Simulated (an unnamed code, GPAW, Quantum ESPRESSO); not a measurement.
# Na3AsBr6: valence-band photoemission, part 2 of 9

What would valence photoemission of Na3AsBr6 look like, and what sets its shape?

unnamed code, Quantum ESPRESSO 7.5 and GPAW 26.7.0; DFT, PBE, plane-wave PAW, default files, scalar-relativistic (the session's first sound run).

So far: Starting point; Self-consistent run, DOS and bands.

**2. Self-consistent run, DOS and bands (continued)**

Valence density in the ac plane of the conventional cell at fractional y = 0.000, with atoms of Br and As and Na within 0.2 Å of it. It is the smooth field of the valence electrons, not physical close to the nuclei.

Ten steps, logarithmic in the rise over the least value, from '0' (0 e/Å³) to '9' (24 e/Å³), each cell a mean:
```
9631233233210168730013323321248
4311123332100013200012333211123
2110001111000000000000111100011
3210000000000111110000000000122
3321000000001233321000000001233
1332000000001332332100000001232
3331000000001332232100000001233
3210000000001233331000000000123
1100000000000122211000000000001
0000001222100112210011222100000
5300013333211246531123333210014
9720123213322379952223223310048
8610123323321369842123323310047
3100012333211134321112333210002
0000001111000112110001111000000
1110000000000123221000000000011
3321000000001233332100000000123
2331000000002331232100000001233
2331000000001333332100000001232
3321000000000123321000000000133
2210000000000011100000000000112
2110012221000000000001222110012
6421123333100035410012333321135
9732233123210279840013312322259
```
Columns run along a (11.0 Å), rows up along c (11.0 Å), edges of the conventional cell, whose origin can differ from the input's. Atoms in or near the plane, at fractional coordinates: Br at (0.50, 0.26), Br at (0.00, 0.76), Br at (0.76, 0.00), Br at (0.26, 0.50), Br at (0.00, 0.24), Br at (0.50, 0.74), Br at (0.24, 0.00), Br at (0.74, 0.50), As at (0.00, 0.00), As at (0.50, 0.50), Na at (0.50, 0.00), Na at (0.00, 0.50).

ELF in the ac plane of the conventional cell at fractional y = 0.000, with atoms of Br and As and Na within 0.2 Å of it. It is the smooth field of the valence electrons, not physical close to the nuclei.

Ten even steps from '0' (0.01) to '9' (0.87), each cell a mean:
```
4665785238950265640389623885565
6642589999840023310269999963356
5421147997410111110026898621145
8863112442003678874101343102578
4798400000037998898620000026995
0499620000269951289840000048971
3799610000269940289830000037994
9986200110036987898410010014799
6541014664102467763113665200356
1000268998621355542148999741000
5410589878853566664479779972025
4630697103875654466687104982155
5620598325975654565587326982055
3200489999842466653369999961013
1110147997411245541136898620011
8763002442013688875201343101578
8997300000048974599620000026898
1599620000269940189840000048982
0599610000169973599730000048982
7996200110026899997410011015897
7642014664101456652002565311367
5531269998620001000047999741245
6653698789850145520279977974466
4565783017950364551389401786664
```
Columns run along a (11.0 Å), rows up along c (11.0 Å), edges of the conventional cell, whose origin can differ from the input's. Atoms in or near the plane, at fractional coordinates: Br at (0.50, 0.26), Br at (0.00, 0.76), Br at (0.76, 0.00), Br at (0.26, 0.50), Br at (0.00, 0.24), Br at (0.50, 0.74), Br at (0.24, 0.00), Br at (0.74, 0.50), As at (0.00, 0.00), As at (0.50, 0.50), Na at (0.50, 0.00), Na at (0.00, 0.50).

Electrostatic potential energy in the ac plane of the conventional cell at fractional y = 0.000, with atoms of Br and As and Na within 0.2 Å of it. With pseudopotentials it is smooth inside the atoms' cores, unlike the true potential.

Ten even steps from '_' (-73 eV) to '@' (7 eV), each cell a mean:
```
@@%%##%%@@**..____==%%@@@@%%++..--##@@@@@@##::____==%%@@%%##@@
####%%@@@@%%##++**%%@@@@@@@@%%%%%%@@@@@@@@@@##++**%%@@@@@@####
%%@@@@@@@@@@@@@@@@@@@@@@@@@@@@@@@@@@@@@@@@@@@@@@@@@@@@@@@@@@%%
##%%@@@@@@@@@@@@@@@@@@@@@@@@@@@@@@@@@@@@@@@@@@@@@@@@@@@@@@@@%%
..--##@@@@@@@@@@@@@@@@@@@@%%**==++##@@@@@@@@@@@@@@@@@@@@@@++::
__..**@@@@@@@@@@@@@@@@@@@@**..____==%%@@@@@@@@@@@@@@@@@@%%--__
__--##@@@@@@@@@@@@@@@@@@@@**..____--%%@@@@@@@@@@@@@@@@@@%%++..
**%%@@@@@@@@@@@@@@@@@@@@@@%%++--==##@@@@@@@@@@@@@@@@@@@@@@%%##
@@@@@@@@@@@@@@@@@@@@@@@@@@@@@@%%@@@@@@@@@@@@@@@@@@@@@@@@@@@@@@
@@@@@@@@@@@@@@@@%%@@@@@@@@@@%%%%%%@@@@@@@@@@%%%%@@@@@@@@@@@@@@
**##@@@@@@@@##----++%%@@@@%%########%%@@@@**----++%%@@@@@@%%**
__==%%@@@@%%--____..++%%%%##%%@@@@####@@%%::____..**@@@@@@**..
::++%%@@@@%%==____..**@@%%##%%@@@@##%%@@%%--____::##@@@@@@##--
%%%%@@@@@@@@%%**++##@@@@@@%%######%%@@@@@@%%**++##@@@@@@@@@@%%
@@@@@@@@@@@@@@@@@@@@@@@@@@@@@@%%%%@@@@@@@@@@@@@@@@@@@@@@@@@@@@
@@@@@@@@@@@@@@@@@@@@@@@@@@@@%%##%%@@@@@@@@@@@@@@@@@@@@@@@@@@@@
==**%%@@@@@@@@@@@@@@@@@@@@##--..::**@@@@@@@@@@@@@@@@@@@@@@##++
__..**@@@@@@@@@@@@@@@@@@@@**______--%%@@@@@@@@@@@@@@@@@@%%--__
__..**@@@@@@@@@@@@@@@@@@@@##::__..++%%@@@@@@@@@@@@@@@@@@%%--__
--++%%@@@@@@@@@@@@@@@@@@@@@@%%**##%%@@@@@@@@@@@@@@@@@@@@@@##==
%%@@@@@@@@@@@@@@@@@@@@@@@@@@@@@@@@@@@@@@@@@@@@@@@@@@@@@@@@@@@@
%%%%@@@@@@@@@@%%@@@@@@@@@@@@@@@@@@@@@@@@@@@@@@%%%%@@@@@@@@@@%%
####%%@@@@%%++----##@@@@@@@@##****%%@@@@@@%%++----**@@@@%%####
@@%%##%%%%++______--%%@@@@%%==__..**@@@@@@**..____--%%@@####@@
```
Columns run along a (11.0 Å; values clipped at the 3rd and 97th percentile), rows up along c (11.0 Å), edges of the conventional cell, whose origin can differ from the input's. Atoms in or near the plane, at fractional coordinates: Br at (0.50, 0.26), Br at (0.00, 0.76), Br at (0.76, 0.00), Br at (0.26, 0.50), Br at (0.00, 0.24), Br at (0.50, 0.74), Br at (0.24, 0.00), Br at (0.74, 0.50), As at (0.00, 0.00), As at (0.50, 0.50), Na at (0.50, 0.00), Na at (0.00, 0.50).

The spectra weight each projected shell by its atomic cross section (Dirac–Hartree–Slater) and angular factor, for unpolarised light with the analyser at 54.7° from the beam. Broadening, on top of any smearing of the DOS itself: a Gaussian of 0.1 eV and a Lorentzian of 0.05 eV plus 0.08 times the binding energy (full widths), Fermi edge at 300 K. Curves are cut 10 eV under the photon energy, above any shell that the free atom's threshold puts out of reach, or at the lower edge of the window: 11.2 eV at 21.2 eV, 25.2 eV at 40.8 eV, 25.2 eV at 1486.7 eV and 25.2 eV at 9251.7 eV. A star in tables and legends marks shells that hold the states left over by the projection (0.4 % of the filled ones), a stand-in for orbitals that the files don't project on. Dipole terms alone, which is rough above 3 keV; no background, satellites or final-state effects.

How the area divides among the shells (%):

| shell | 21.2 eV | 40.8 eV | 1486.7 eV | 9251.7 eV |
| --- | --- | --- | --- | --- |
| Br 4s | 0.0 | 3.4 | 26.6 | 54.6 |
| Br 4p | 97.5 | 33.1 | 53.7 | 36.0 |
| As 4s | 0.0 | 0.8 | 3.3 | 6.5 |
| As 4p | 2.4 | 1.2 | 2.4 | 1.4 |
| Na 2p | 0.0 | 61.3 | 13.9 | 1.5 |

At this level the gap is 2.48 eV on the path.

**3. With spin–orbit coupling**

This step: DFT, PBE, plane-wave PAW, default files, with spin-orbit coupling (unnamed code).

Spin–orbit coupling splits and shifts levels of heavy atoms, so the bands are solved again with spinors.

The input, input.yaml:

```yaml
crystal:
  lattice:
    - [0.0, 5.50764, 5.50764]
    - [5.50764, 0.0, 5.50764]
    - [5.50764, 5.50764, 0.0]
  atoms:
    - { symbol: Br, position: [0.759626, 0.759626, 0.240374] }
    - { symbol: Br, position: [0.759626, 0.240374, 0.759626] }
    - { symbol: Br, position: [0.240374, 0.759626, 0.240374] }
    - { symbol: Br, position: [0.240374, 0.759626, 0.759626] }
    - { symbol: Br, position: [0.240374, 0.240374, 0.759626] }
    - { symbol: Br, position: [0.759626, 0.240374, 0.240374] }
    - { symbol: As, position: [0.0, 0.0, 0.0] }
    - { symbol: Na, position: [0.5, 0.5, 0.5] }
    - { symbol: Na, position: [0.25, 0.25, 0.25] }
    - { symbol: Na, position: [0.75, 0.75, 0.75] }
kpoints:
  mp_grid: { grid: [4, 4, 4] }
  band_path:
    path:
      - [[0.0, 0.0, 0.0], [0.5, 0.0, 0.5], [0.625, 0.25, 0.625]]
      - [[0.375, 0.375, 0.75], [0.0, 0.0, 0.0], [0.5, 0.5, 0.5], [0.5, 0.25, 0.75], [0.5, 0.0, 0.5]]
    npoints: 15
scf:
  occupations: { method: fermi_dirac, width: 0.02 }
  n_extra_bands: 48
hamiltonian:
  xc: pbe
  pseudopotentials: { kind: paw_fr }
output:
  forces: true
  stress: true
  dos:
    projected: true
    de: 0.05
    e_range: [-30, 12]
    nscf_kmesh: { grid: [6, 6, 6] }
    method: { smearing: { sigma: 0.08, scheme: gaussian } }
  fatbands: true
magnetization:
  noncollinear: true
  spin_orbit: true
```

Run with:

```bash
$ dft run input.yaml --threads 4 --pin off --max-ram 8192MiB --backend cpu --events-out ev --progress --plain --runs-dir out
```

Numbers of over 12 decimals in the logs are rounded to 6 here.

The program printed:

```text
[...]
non-collinear run that drives no moment, with spin-orbit: no starting moment large enough to seed its density (crystal.atoms[].spin), no starting occupations that ask for one, no magnetisation constraint and no magnetic field, so the semilocal B_xc is pinned to zero
Crystal: 10 atoms, lattice volume = 334.139 Å³
Basis set: ecut = 420 eV, 6423 PW (Γ), exchange–correlation on 108×108×108 points (8 copies of the dense FFT grid, shifted against one another)
Bands: 132, of which v1, the nominal top of the filled ones, is band 84 counted from 1 (83 counted from 0)
Symmetry: 48 space group operations + 48 with time reversal
[...]
k-points: 8 of 64
Projection manifold: j_resolved (fully-relativistic pseudo-atomic orbitals)
[...]
SCF iter   1: F=—  HF=-26029.815279 eV  |F-HF|=—  |Δ(HF+E_count)|=         —  Δρ=4.41e-2  dr2=8.05e0  dr2_m=0.00e0 (ungated)  ethr=3.10e-3  |M|=0.00e0 ∫|m|=0.00e0 μB  |m|>n=0.0e0 m-floor=0.0e0 τ_xc=0.0e0  β_m=0.30  ⟨swp⟩=7.4  Hψ=2586  notcnv=0  defer=190
[...]
spin=Noncollinear: Resta preconditioning applied to the charge; magnetization (m_x, m_y, m_z) channels mix plain (no charge-response kernel on spin).
SCF iter   2: F=—  HF=-26027.623213 eV  |F-HF|=—  |Δ(HF+E_count)|=    2.19e0  Δρ=2.62e-2  dr2=2.61e0  dr2_m=0.00e0 (ungated)  ethr=3.10e-3  |M|=0.00e0 ∫|m|=0.00e0 μB  |m|>n=0.0e0 m-floor=0.0e0 τ_xc=0.0e0  β_m=0.48  ⟨swp⟩=2.4  Hψ=915  notcnv=0  defer=332
[...]
SCF iter   9: F=-26026.494363 eV  HF=-26026.494363 eV  |F-HF|=9.84e-9  |Δ(HF+E_count)|=   1.60e-6  Δρ=3.60e-6  dr2=8.15e-8  dr2_m=0.00e0 (ungated)  ethr=1.19e-10  |M|=0.00e0 ∫|m|=0.00e0 μB  |m|>n=0.0e0 m-floor=0.0e0 τ_xc=0.0e0  ⟨swp⟩=14.8  Hψ=3530  notcnv=0
SCF 1 converged in 9 iterations: F = -26026.494363 eV  dr2 = 8.15e-8
[...]
NSCF: frozen V_eff on 92 k-points
[...]
SCF converged after 9 iterations
Magnetization: |M| = 0.0000 μB,  M = (+0.0000, +0.0000, +0.0000) μB
Absolute magnetization: 0.0000 μB (∫|m|)
  site 0: m = (+0.0000, +0.0000, +0.0000) μB, |m| = 0.0000 μB  (R = 1.09 Å)
  site 1: m = (+0.0000, +0.0000, +0.0000) μB, |m| = 0.0000 μB  (R = 1.09 Å)
  site 2: m = (+0.0000, +0.0000, +0.0000) μB, |m| = 0.0000 μB  (R = 1.09 Å)
  site 3: m = (+0.0000, +0.0000, +0.0000) μB, |m| = 0.0000 μB  (R = 1.09 Å)
  site 4: m = (+0.0000, +0.0000, +0.0000) μB, |m| = 0.0000 μB  (R = 1.09 Å)
  site 5: m = (+0.0000, +0.0000, +0.0000) μB, |m| = 0.0000 μB  (R = 1.09 Å)
  site 6: m = (+0.0000, +0.0000, +0.0000) μB, |m| = 0.0000 μB  (R = 1.09 Å)
  site 7: m = (+0.0000, +0.0000, +0.0000) μB, |m| = 0.0000 μB  (R = 1.18 Å)
  site 8: m = (+0.0000, +0.0000, +0.0000) μB, |m| = 0.0000 μB  (R = 1.61 Å)
  site 9: m = (+0.0000, +0.0000, +0.0000) μB, |m| = 0.0000 μB  (R = 1.61 Å)
Free energy (F): -26026.494363 eV
[...]
Internal energy: -26026.494363 eV  (E = F + TS)
E sigma→0 (E₀):  -26026.494363 eV
Fermi energy:    2.630515 eV
[...]
--- Forces (eV/Å), atoms counted from 1 ---
  atom   1  Br    -0.00000000     0.00000000    -0.00460254
  atom   2  Br    -0.00000000    -0.00460254     0.00000000
  atom   3  Br     0.00000000     0.00460254    -0.00000000
  atom   4  Br    -0.00460254     0.00000000    -0.00000000
  atom   5  Br    -0.00000000     0.00000000     0.00460254
  atom   6  Br     0.00460254    -0.00000000     0.00000000
  atom   7  As     0.00000000    -0.00000000     0.00000000
  atom   8  Na     0.00000000    -0.00000000     0.00000000
  atom   9  Na    -0.00000000     0.00000000    -0.00000000
  atom  10  Na     0.00000000     0.00000000     0.00000000
  max |Σ_I F_I| component: 2.01e-17 eV/Å
--- Stress (GPa, compression-positive) ---
       -0.068177      -0.000000       0.000000
       -0.000000      -0.068177      -0.000000
        0.000000       0.000000      -0.068177
  P = ⅓ Tr σ = -0.0682 GPa (-0.682 kbar)
--- Band table (eV; the first three rows and the last of 8) ---
  k-point 0: bands = [... 80 lower, 1.3368, 1.3368, 1.3368, 1.3368, 4.3195, 4.3195, 4.4202, 4.4202, ... 44 higher]
  k-point 1: bands = [... 80 lower, 1.1931, 1.1931, 1.2014, 1.2014, 4.1379, 4.1379, 4.7372, 4.7372, ... 44 higher]
  k-point 2: bands = [... 80 lower, 1.0490, 1.0490, 1.2338, 1.2338, 3.8310, 3.8310, 5.0575, 5.0575, ... 44 higher]
  k-point 7: bands = [... 80 lower, 1.0040, 1.0040, 1.4093, 1.4093, 4.6390, 4.6390, 4.8636, 4.8636, ... 44 higher]
```

It took 18 min on 4 threads of Arm Neoverse N1, shared host; peak memory 4.7 GiB.

This step gave:

```
free energy                  : -26026.4944 eV
Fermi energy                 : 2.631 eV
pressure                     : -0.06818 GPa
gap on the k-mesh            : 2.413 eV
gap on the path              : 2.413 eV
least direct gap on the path : 2.597 eV
```

Electronic bands along the path, in eV, zero at the valence-band maximum; v1 is the highest filled band, c1 the lowest empty one:

| point | v4 | v3 | v2 | v1 | c1 | c2 | c3 | c4 |
| --- | --- | --- | --- | --- | --- | --- | --- | --- |
| Γ | -0.08 | -0.08 | -0.08 | -0.08 | 2.90 | 2.90 | 3.00 | 3.00 |
| 0.47 of the way | -0.35 | -0.35 | -0.13 | -0.13 | 3.07 | 3.07 | 3.26 | 3.26 |
| X | -0.21 | -0.21 | 0.00 | 0.00 | 3.26 | 3.26 | 3.43 | 3.43 |
| 0.47 of the way | -0.24 | -0.24 | 0.00 | 0.00 | 3.24 | 3.24 | 3.44 | 3.44 |
| U | -0.31 | -0.31 | -0.02 | -0.02 | 3.09 | 3.09 | 3.47 | 3.47 |
| jump to K | -0.31 | -0.31 | -0.02 | -0.02 | 3.09 | 3.09 | 3.47 | 3.47 |
| 0.53 of the way | -0.30 | -0.30 | -0.23 | -0.23 | 2.83 | 2.83 | 3.22 | 3.22 |
| Γ | -0.08 | -0.08 | -0.08 | -0.08 | 2.90 | 2.90 | 3.00 | 3.00 |
| 0.53 of the way | -0.24 | -0.24 | -0.23 | -0.23 | 2.69 | 2.69 | 3.35 | 3.35 |
| L | -0.37 | -0.37 | -0.18 | -0.18 | 2.41 | 2.41 | 3.64 | 3.64 |
| 0.53 of the way | -0.40 | -0.40 | -0.08 | -0.08 | 2.81 | 2.81 | 3.54 | 3.54 |
| W | -0.41 | -0.41 | -0.01 | -0.01 | 3.22 | 3.22 | 3.45 | 3.45 |
| 0.47 of the way | -0.28 | -0.28 | -0.01 | -0.01 | 3.24 | 3.24 | 3.43 | 3.43 |
| X | -0.21 | -0.21 | 0.00 | 0.00 | 3.26 | 3.26 | 3.43 | 3.43 |

Of the projections kept (Br s, Br p, As s, As p, Na s, not projected), the largest for each band there; the rest of the weight can lie on other orbitals:

| point | v4 | v3 | v2 | v1 | c1 | c2 | c3 | c4 |
| --- | --- | --- | --- | --- | --- | --- | --- | --- |
| Γ | Br p 1.00 | Br p 1.00 | Br p 1.00 | Br p 1.00 | As p 0.55 | As p 0.55 | Na s 0.86 | Na s 0.86 |
| X | Br p 0.97 | Br p 0.97 | Br p 0.87 | Br p 0.87 | As p 0.54 | As p 0.54 | As p 0.55 | As p 0.55 |
| U | Br p 0.99 | Br p 0.99 | Br p 0.85 | Br p 0.85 | As p 0.52 | As p 0.52 | As p 0.53 | As p 0.53 |
| K | Br p 0.99 | Br p 0.99 | Br p 0.85 | Br p 0.85 | As p 0.52 | As p 0.52 | As p 0.53 | As p 0.53 |
| Γ | Br p 1.00 | Br p 1.00 | Br p 1.00 | Br p 1.00 | As p 0.55 | As p 0.55 | Na s 0.86 | Na s 0.86 |
| L | Br p 0.99 | Br p 0.99 | Br p 0.85 | Br p 0.85 | As p 0.53 | As p 0.53 | As p 0.53 | As p 0.53 |

Simulated valence spectra by photon energy, shown to 13 eV, since a deeper line would dwarf them at some energies; the 100 % can be that line's tail at the edge; this run's widths, added to any smearing of the DOS itself: Gaussian 0.3 eV, Lorentzian 0.2 eV plus 0.03 an eV of depth. The intensity by binding energy, zero at the valence-band maximum; values in % of the maximum within 13 eV:

```csv
binding energy (eV),21.2 eV,60 eV,250 eV,1486.7 eV,5414.7 eV
-1.0,2.13,2.85,2.41,2.25,2.20
-0.5,4.84,5.70,5.22,5.07,4.98
0.0,32.4,35.1,34.4,34.3,34.2
0.5,81.6,82.2,82.1,82.1,78.3
1.0,98.6,98.7,98.7,98.6,93.6
1.5,78.9,79.7,79.3,79.2,75.3
2.0,58.3,59.5,58.9,58.5,55.6
2.5,19.1,20.2,19.6,19.4,18.4
3.0,8.17,9.71,9.19,8.89,8.61
3.5,33.7,38.6,38.7,38.0,36.8
4.0,19.1,22.2,21.9,21.3,20.5
4.5,3.44,4.94,4.25,3.94,3.90
5.0,1.49,2.88,2.11,1.82,1.88
5.5,0.908,2.34,1.51,1.22,1.33
6.0,0.637,2.16,1.28,0.967,1.12
6.5,0.484,2.12,1.18,0.859,1.06
7.0,0.391,2.19,1.18,0.841,1.11
7.5,0.335,2.35,1.26,0.911,1.28
8.0,0.314,2.67,1.49,1.13,1.68
8.5,0.359,3.45,2.12,1.76,2.77
9.0,0.745,6.80,5.02,4.77,7.84
9.5,2.26,18.7,15.5,15.7,26.1
10.0,0.755,7.74,5.72,5.43,9.01
10.5,0.280,4.74,3.00,2.54,4.23
11.0,0.177,4.78,2.98,2.49,4.23
11.5,-,5.81,3.90,3.41,5.93
12.0,-,8.47,6.41,6.03,10.7
12.5,-,17.4,15.2,15.4,27.6
```

Spectra as before, but with a recipe of its own (widths, and in some runs the light), which changes peak heights and what is resolved: Gaussian 0.3 eV, Lorentzian 0.2 eV plus 0.03 times the binding energy, unpolarised light, analyser at 45°, Fermi edge at 300 K; some photon energies differ too.

The two runs compared:

```
                         quantity  this run  base run  difference
             gap on the path (eV)    2.4129      2.48     -0.0671
least direct gap on the path (eV)    2.5972     2.699      -0.102
           gap on the k-mesh (eV)    2.4129    2.4800     -0.0671
```

The two runs differ clearly in the least direct gap on the path: 2.60 eV against 2.70 eV.

(Continued in part 3 of 9.)

[Logs are printed without paths, hosts, clocks, repeated set-up lines and the standing remarks that a program may print on its own settings, such as how far it seeks lower states.]

[Hosts, paths, dates, database ids (printed as entryN), source tags and the programs' standing remarks are cut or masked in the printed files.]

[Maps of the electrostatic potential energy from the unnamed code leave out the sawtooth potential of an applied field or a dipole correction, so their vacuum need not be flat; work functions include it.]

[Peak lists hold at most the 14 tallest peaks of each spectrum; further lines can be left out.]
